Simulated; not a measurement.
# Simulated STM of Rh(110)-(1x2)-H, top site, part 2 of 4

What would an STM show on Rh(110)-(1x2)-H, top site at several biases?

Plane-wave DFT, PBEsol, built-in PAW (the session's first sound run).

So far, work function, upper face (eV): step 2 (relaxing the slab) 5.30.

### Step 3. Images and spectra

This step: plane-wave DFT, PBEsol, built-in PAW; Tersoff-Hamann images.

In the Tersoff-Hamann model the current follows the density of the states between the Fermi level and the bias, at the tip's place. That density is a faint tail, so the mesh is dense, empty bands are added and converged tightly, and narrow windows give the spectrum.

Input file input.yaml:

```yaml
crystal:
  lattice:
    - [7.6, 0.0, 0.0]
    - [0.0, 2.6870057685, 0.0]
    - [0.0, 0.0, 24.1382722887]
  atoms:
    - { symbol: Rh, position: [0.0, 0.0, 0.3521378787] }
    - { symbol: Rh, position: [0.5, 0.0, 0.3521378787] }
    - { symbol: Rh, position: [0.25, 0.5, 0.4077964971] }
    - { symbol: Rh, position: [0.75, 0.5, 0.4077964971] }
    - { symbol: Rh, position: [0.0, 0.0, 0.4588757428] }
    - { symbol: Rh, position: [0.5, 0.0, 0.4606689469] }
    - { symbol: Rh, position: [0.2436572436, 0.5, 0.5202398217] }
    - { symbol: Rh, position: [0.7563427564, 0.5, 0.5202398217] }
    - { symbol: Rh, position: [0.0, 0.0, 0.5718765194] }
    - { symbol: Rh, position: [0.5, 0.0, 0.5662152326] }
    - { symbol: H, position: [0.0, 0.0, 0.636997578] }
kpoints:
  mp_grid: { grid: [8, 22, 1] }
hamiltonian:
  xc: pbesol
scf:
  occupations: { method: fermi_dirac, width: 0.05 }
  convergence: { dr2_threshold: 1.0e-09 }
  n_extra_bands: 23
efield:
  axis: 3
  dipole_correction: true
  ramp_position: 0.97
  ramp_width: 0.06
output:
  band_densities:
    - { e_range: [-0.1, 0] }
    - { e_range: [-0.5, 0] }
    - { e_range: [-1.0, 0] }
    - { e_range: [0, 0.1] }
    - { e_range: [0, 0.5] }
    - { e_range: [0, 1.0] }
    - { e_range: [-2.0, -1.8] }
    - { e_range: [-1.8, -1.6] }
    - { e_range: [-1.6, -1.4] }
    - { e_range: [-1.4, -1.2] }
    - { e_range: [-1.2, -1.0] }
    - { e_range: [-1.0, -0.8] }
    - { e_range: [-0.8, -0.6] }
    - { e_range: [-0.6, -0.4] }
    - { e_range: [-0.4, -0.2] }
    - { e_range: [-0.2, 0.0] }
    - { e_range: [0.0, 0.2] }
    - { e_range: [0.2, 0.4] }
    - { e_range: [0.4, 0.6] }
    - { e_range: [0.6, 0.8] }
    - { e_range: [0.8, 1.0] }
    - { e_range: [1.0, 1.2] }
    - { e_range: [1.2, 1.4] }
    - { e_range: [1.4, 1.6] }
    - { e_range: [1.6, 1.8] }
    - { e_range: [1.8, 2.0] }
  band_residual_tolerance: 0.0001
  dos: { projected: true, e_range: [-5, 4] }
  write_potential: true
  write_density: true
  volumetric_format: npy
basis:
  ecutwfc: "600 eV"
```

Started as:

```console
$ dft run input.yaml --threads 4 --pin off --max-ram 6144MiB --backend cpu --events-out ev --progress --plain --runs-dir out
```

Numbers of over 12 decimals in the logs are rounded to 6 here.

Output:

```text
[...]
Crystal: 11 atoms, lattice volume = 492.934 Å³
Basis set: ecut = 600 eV, 16473 PW (Γ)
Bands: 109, of which v1, the nominal top of the filled ones, is band 86 counted from 1 (85 counted from 0)
Symmetry: 4 space group operations
[...]
k-points: 60 of 176
[...]
SCF iter   1: F=—  HF=-63395.825638 eV  |F-HF|=—  |Δ(HF+E_count)|=         —  Δρ=1.25e-2  dr2=3.24e0  ethr=1.77e-3  p=-0.041 e·Å  D=-1.52e-2 V/Å  ΔV_dip=0.37 eV  dr2_dipole=7.94e-1  V_vac-E_F(+/−)=4.94/4.57 eV  ⟨swp⟩=8.5  Hψ=30232  notcnv=0  defer=243
[...]
SCF iter  14: F=-63395.735227 eV  HF=-63395.735227 eV  |F-HF|=4.95e-10  |Δ(HF+E_count)|=   8.79e-9  Δρ=1.44e-7  dr2=2.45e-10  ethr=1.00e-12  p=-0.067 e·Å  D=-2.46e-2 V/Å  ΔV_dip=0.59 eV  dr2_dipole=3.00e-12  V_vac-E_F(+/−)=5.31/4.71 eV  ⟨swp⟩=22.4  Hψ=26953  notcnv=0
SCF 1 converged in 14 iterations: F = -63395.735227 eV  dr2 = 2.45e-10
[...]
NSCF: frozen V_eff on 4 k-points
efield: sawtooth ramp at fractional position 0.9700 (kept from the solve that this one continues, or follows in the run), width 0.0600; the density the first Hamiltonian is built on has a dipole p = -0.067 e·Å; the dipole correction subtracts the counter field D = -2.46e-2 V/Å, which shifts the + side's vacuum level by +0.59 eV against the − side's; the planar-averaged density in the ramp window peaks in size at 4.0e-6 e/Å³
[...]
SCF converged after 14 iterations
Free energy (F): -63395.735227 eV
[...]
Internal energy: -63395.563540 eV  (E = F + TS)
E sigma→0 (E₀):  -63395.649384 eV
Entropy (-TS):   -0.171687 eV (-15.608 meV/atom)
Fermi energy:    2.595474 eV
Dipole field:    D = -0.024607 V/Å  (p = -0.067032 e·Å, saw-weighted, corrected)
Work function:   Φ+ = 5.3082 eV   Φ− = 4.7142 eV
[...]
--- Band table (eV; the first three rows and the last of 60) ---
  k-point 0: bands = [... 82 lower, 2.1390, 2.3474, 2.4564, 2.5803, 2.6518, 2.8644, 2.9504, 2.9664, ... 19 higher]
  k-point 1: bands = [... 82 lower, 2.1413, 2.2883, 2.4968, 2.5306, 2.5811, 2.7617, 2.8226, 2.8585, ... 19 higher]
  k-point 2: bands = [... 82 lower, 2.1221, 2.1470, 2.2465, 2.3768, 2.4526, 2.5992, 2.7235, 2.8251, ... 19 higher]
  k-point 59: bands = [... 82 lower, 2.6078, 2.7954, 3.0620, 3.3191, 3.3421, 3.3818, 3.3988, 3.4519, ... 19 higher]
--- Band densities, each state counted as filled ---
  window                                       electrons  max residual (eV)  cut levels
  e_range: [-0.1, 0]                            2.284091             5.1e-6           0
  e_range: [-0.5, 0]                            9.147727             5.1e-6           0
  e_range: [-1, 0]                             17.181818             5.1e-6           0
  e_range: [0, 0.1]                             2.170455             1.9e-5           0
  e_range: [0, 0.5]                             8.147727             4.6e-5           0
  e_range: [0, 1]                              15.363636             4.6e-5           0
  e_range: [-2, -1.8]                           2.772727             2.8e-6           0
  e_range: [-1.8, -1.6]                         2.363636             2.7e-6           0
  e_range: [-1.6, -1.4]                         3.045455             2.8e-6           0
  e_range: [-1.4, -1.2]                         3.534091             2.8e-6           0
  e_range: [-1.2, -1]                           3.079545             2.8e-6           0
  e_range: [-1, -0.8]                           3.534091             2.6e-6           0
  e_range: [-0.8, -0.6]                         2.931818             2.5e-6           0
  e_range: [-0.6, -0.4]                         3.090909             2.7e-6           0
  e_range: [-0.4, -0.2]                         3.170455             2.7e-6           0
  e_range: [-0.2, 0]                            4.454545             5.1e-6           0
  e_range: [0, 0.2]                             3.318182             3.5e-5           0
  e_range: [0.2, 0.4]                           3.534091             3.2e-5           0
  e_range: [0.4, 0.6]                           3.306818             4.6e-5           0
  e_range: [0.6, 0.8]                           3.886364             3.2e-5           0
  e_range: [0.8, 1]                             1.318182             3.4e-5           0
  e_range: [1, 1.2]                             0.534091             3.5e-5           0
  e_range: [1.2, 1.4]                           0.602273             3.0e-5           0
  e_range: [1.4, 1.6]                           0.568182             2.9e-5           0
  e_range: [1.6, 1.8]                           0.602273             2.5e-5           0
  e_range: [1.8, 2]                             0.647727             4.0e-5           0
```

Wall time 4.7 min (4 threads of Arm Neoverse V2, shared host); peak memory 5.7 GiB; 19 min of CPU time.

In the SCF lines HF is the Harris–Foulkes energy and dr2 the Hartree energy of the density residual, in eV; the loop may stop once dr2 is under the threshold and the program's other checks hold. Hψ counts applications of the Hamiltonian.

This step gave:

* energy at zero smearing: -63395.6494 eV
* work function, upper face: 5.308 eV
* work function, lower face: 4.714 eV
* dipole along the normal: -0.06703 e·Å
* decay constant at -0.1 V: 1.389 Å⁻¹
* decay constant at -0.5 V: 1.341 Å⁻¹
* decay constant at -1 V: 1.356 Å⁻¹
* decay constant at +0.1 V: 1.275 Å⁻¹
* decay constant at +0.5 V: 1.206 Å⁻¹
* decay constant at +1 V: 1.197 Å⁻¹
* step between the vacuum levels: 0.5940 eV

Tip height over the top atom over a1 and a2. Constant current at the density 8.000e-07 e/Å^3, sample bias +0.1 V.

Ten even steps from '_' (2.58 Å) to '@' (3.31 Å):
```
@@@@@@%%**++--::..__________..--==**##%%@@@@
@@@@@@%%**++--::..__________..--==**##%%@@@@
@@@@@@%%**++--::..__________..::==**##%%@@@@
@@@@%%##**==--::..__________..::==**##%%@@@@
@@@@%%##**==--::..__________..::==++##%%@@@@
@@@@%%##**==--::..__________..::==++##%%@@@@
@@@@%%##**==--....__________..::==++##%%%%@@
@@%%%%##**==--....__________..::==++**%%%%@@
@@%%%%##++==--....__________..::==++**##%%@@
%%%%%%##++==--..____________..::--++**##%%%%
%%%%%%##++==--..____________..::--++**##%%%%
%%%%%%##++==--..____________..::--++**##%%%%
%%%%%%##++==--..____________..::--++**##%%%%
%%%%%%##++==--..____________..::--++**##%%%%
@@%%%%##++==--....__________..::==++**##%%@@
@@%%%%##**==--....__________..::==++**%%%%@@
@@@@%%##**==--....__________..::==++##%%%%@@
@@@@%%##**==--::..__________..::==++##%%@@@@
@@@@%%##**==--::..__________..::==++##%%@@@@
@@@@%%##**==--::..__________..::==**##%%@@@@
@@@@@@%%**++--::..__________..::==**##%%@@@@
@@@@@@%%**++--::..__________..--==**##%%@@@@
@@@@@@%%**++--::..__________..--==**##%%@@@@
@@@@@@%%**++--::..__________..--==**##%%@@@@
```
Columns: a1 from 0 to 0.984; rows upwards: a2 from 0 to 0.958.

Tip height over the top atom over a1 and a2. Constant current at the density 3.939e-06 e/Å^3, sample bias +0.5 V.

Ten even steps from '0' (2.80 Å) to '9' (3.24 Å):
```
9987531000000001246899
9987531000000001246899
9987531000000001246899
9987531000000001246899
9986531000000001246799
9986431000000001246789
9986421000000001246789
9876421000000000245789
9876421000000000245789
8876421000000000235788
8876421000000000235788
8876421000000000235788
8876421000000000235788
8876421000000000235788
9876421000000000245789
9876421000000000245789
9986421000000001246789
9986431000000001246789
9986531000000001246799
9987531000000001246899
9987531000000001246899
9987531000000001246899
9987531000000001246899
9987531000000001246899
```
Columns: a1 from 0 to 0.984; rows upwards: a2 from 0 to 0.958.

Tip height over the top atom over a1 and a2. Constant current at the density 3.348e-08 e/Å^3, sample bias -0.5 V.

Ten even steps from '_' (4.32 Å) to '@' (4.71 Å):
```
@@@@%%##++--::________________..--++**%%@@@@
@@@@%%##++--::________________..--++**%%@@@@
@@@@%%##++--..________________..--==**%%@@@@
@@@@%%##++--..________________..--==**%%@@@@
@@@@%%##++--..________________..::==**%%@@@@
@@@@%%##++--..________________..::==**%%@@@@
@@@@%%##++--..________________..::==**##@@@@
@@@@%%**++--..________________..::==**##%%@@
@@@@%%**++--..________________..::==**##%%@@
@@@@%%**++--..________________..::==**##%%@@
@@%%%%**++--..________________..::==**##%%@@
@@%%%%**++--..________________..::==**##%%@@
@@%%%%**++--..________________..::==**##%%@@
@@@@%%**++--..________________..::==**##%%@@
@@@@%%**++--..________________..::==**##%%@@
@@@@%%**++--..________________..::==**##%%@@
@@@@%%##++--..________________..::==**##@@@@
@@@@%%##++--..________________..::==**%%@@@@
@@@@%%##++--..________________..::==**%%@@@@
@@@@%%##++--..________________..--==**%%@@@@
@@@@%%##++--..________________..--==**%%@@@@
@@@@%%##++--::________________..--++**%%@@@@
@@@@%%##++--::________________..--++**%%@@@@
@@@@%%##++--::________________..--++**%%@@@@
```
Columns: a1 from 0 to 0.984; rows upwards: a2 from 0 to 0.958.

Tip height over the top atom over a1 and a2. Constant current at the density 3.282e-06 e/Å^3, sample bias -1 V.

Ten even steps from '_' (2.78 Å) to '@' (3.27 Å):
```
@@@@%%##++--..____........____..::==**%%@@@@
@@@@%%##++--..____........____..::==**%%@@@@
@@@@%%**++::..____........____..::==**%%@@@@
@@@@%%**==::..____........______::==**##@@@@
@@@@%%**==::..______......______::--**##%%@@
@@%%##**==::________......______..--++##%%@@
%%%%##**==::________......______..--++##%%%%
%%%%##++==::________....________..--++##%%%%
%%%%##++--..________....________..--++**##%%
%%%%##++--..________....________..--++**##%%
%%####++--..________....________..::==**##%%
%%##**++--..________....________..::==**##%%
%%####++--..________....________..::==**##%%
%%%%##++--..________....________..--++**##%%
%%%%##++--..________....________..--++**##%%
%%%%##++==::________....________..--++##%%%%
%%%%##**==::________......______..--++##%%%%
@@%%##**==::________......______..--++##%%@@
@@@@%%**==::..______......______::--**##%%@@
@@@@%%**==::..____........______::==**##@@@@
@@@@%%**++::..____........____..::==**%%@@@@
@@@@%%##++--..____........____..::==**%%@@@@
@@@@%%##++--..____........____..::==**%%@@@@
@@@@%%##++--..____........____..::==**%%@@@@
```
Columns: a1 from 0 to 0.984; rows upwards: a2 from 0 to 0.958.

Density over a1 and a2. Constant height 4.5 Å over the top atom, sample bias +0.1 V.

Ten even steps from '_' (0.75 × 1e-8 e/Å³) to '@' (3.12 × 1e-8 e/Å³):
```
@@@@%%##++==::..____________..::--++**%%@@@@
@@@@%%##++==::..____________..::--++**%%@@@@
@@@@%%##++==::..____________..::--++**%%@@@@
@@@@%%##++--::..____________..::--==**%%@@@@
@@@@%%**++--::..____________..::--==**##@@@@
@@@@%%**++--::..____________..::--==**##%%@@
@@@@%%**++--::..____________..::--==**##%%@@
@@%%%%**++--::..____________..::--==**##%%@@
@@%%##**++--::..____________..::--==**##%%@@
@@%%##**++--::..____________..::--==**##%%@@
@@%%##**++--::..____________..::--==**##%%@@
@@%%##**++--::..____________..::--==**##%%@@
@@%%##**++--::..____________..::--==**##%%@@
@@%%##**++--::..____________..::--==**##%%@@
@@%%##**++--::..____________..::--==**##%%@@
@@%%%%**++--::..____________..::--==**##%%@@
@@@@%%**++--::..____________..::--==**##%%@@
@@@@%%**++--::..____________..::--==**##%%@@
@@@@%%**++--::..____________..::--==**##@@@@
@@@@%%##++--::..____________..::--==**%%@@@@
@@@@%%##++==::..____________..::--++**%%@@@@
@@@@%%##++==::..____________..::--++**%%@@@@
@@@@%%##++==::..____________..::--++**%%@@@@
@@@@%%##++==::..____________..::--++**%%@@@@
```
Columns: a1 from 0 to 0.984; rows upwards: a2 from 0 to 0.958.

The local density of states 4 A over the top atom by energy, zero at the Fermi level; values in e/(Å³ eV):

```csv
energy (eV),mean over the cell,over H (atom 11),over Rh (atom 9)
-1.90,2.1e-7,4.4e-7,4.4e-7
-1.70,1.3e-7,2.3e-7,2.3e-7
-1.50,9.7e-8,2.1e-7,2.1e-7
-1.30,1.5e-7,3.4e-7,3.4e-7
-1.10,9.0e-8,1.6e-7,1.6e-7
-0.90,1.4e-7,2.0e-7,2.0e-7
-0.70,1.8e-7,3.3e-7,3.3e-7
-0.50,2.3e-7,3.5e-7,3.5e-7
-0.30,2.0e-7,4.4e-7,4.4e-7
-0.10,3.3e-7,6.0e-7,6.0e-7
-0.05,2.7e-7,5.1e-7,5.1e-7
0.05,6.1e-7,1.2e-6,1.2e-6
0.10,5.2e-7,9.6e-7,9.6e-7
0.30,7.0e-7,1.1e-6,1.1e-6
0.50,1.4e-6,1.6e-6,1.6e-6
0.70,1.6e-6,1.9e-6,1.9e-6
0.90,8.1e-7,1.0e-6,1.0e-6
1.10,1.1e-6,1.4e-6,1.4e-6
1.30,8.8e-7,1.7e-6,1.7e-6
1.50,1.1e-6,1.8e-6,1.8e-6
1.70,1.9e-6,4.9e-6,4.9e-6
1.90,4.6e-6,1.0e-5,1.0e-5
```

States from -0.5 to 0 eV. Planar mean of the window's density against height over the top atom:

```csv
height over the top atom (Å),planar mean of the window's density (e/Å³)
1.50,1.1e-4
1.75,5.6e-5
2.00,2.9e-5
2.25,1.4e-5
2.50,7.3e-6
2.75,3.7e-6
3.00,1.9e-6
3.25,9.6e-7
3.50,4.9e-7
3.75,2.5e-7
4.00,1.3e-7
4.25,6.5e-8
4.50,3.3e-8
4.75,1.7e-8
5.00,8.9e-9
5.25,4.6e-9
5.50,2.4e-9
5.75,1.2e-9
6.00,6.6e-10
6.25,3.5e-10
6.50,1.9e-10
6.75,1.1e-10
7.00,6.5e-11
```

Projected DOS per atom over height of the atomic layer and energy from the Fermi level. Layers: Rh2 Rh2 Rh2 Rh2 Rh2 H from below.

Values in states/eV, 22 rows by 6 columns, each cell a mean:
```
0.19 0.18 0.16 0.16 0.16 0.08
0.25 0.19 0.23 0.18 0.21 0.11
0.28 0.28 0.19 0.25 0.26 0.19
0.26 0.25 0.21 0.24 0.29 0.34
0.29 0.28 0.22 0.27 0.29 0.29
0.24 0.24 0.23 0.26 0.29 0.18
0.25 0.24 0.25 0.26 0.30 0.11
0.72 0.72 0.90 0.85 0.87 0.09
1.78 1.80 1.84 1.63 1.49 0.08
2.42 1.90 1.44 1.87 1.86 0.12
2.12 1.55 1.11 1.55 1.85 0.10
2.16 1.26 1.50 1.28 1.48 0.08
2.12 1.35 1.51 1.33 1.81 0.08
2.24 0.84 1.18 0.97 1.95 0.08
1.89 1.30 1.13 1.29 1.80 0.20
2.38 1.65 1.76 1.77 1.84 0.16
1.85 1.82 1.87 1.72 1.53 0.15
1.36 1.47 1.28 1.55 1.53 0.24
1.68 1.99 0.95 1.90 1.85 0.30
0.95 1.48 1.03 1.59 1.93 0.50
0.78 1.53 1.18 1.46 1.04 0.18
0.58 1.57 1.92 1.53 1.06 0.13
```
Columns: height of the atomic layer (Å) from 8.5 to 15.4 (not evenly spaced); rows upwards: energy from the Fermi level (eV) from -4.97 to 3.92.

(Part 2 of 4 ends here.)

[Logs are printed without paths, hosts, clocks, repeated set-up lines and the standing remarks that a program may print on its own settings, such as how far it seeks lower states.]

[Hosts, paths, dates, database ids (printed as entryN), source tags and the programs' standing remarks are cut or masked in the printed files.]
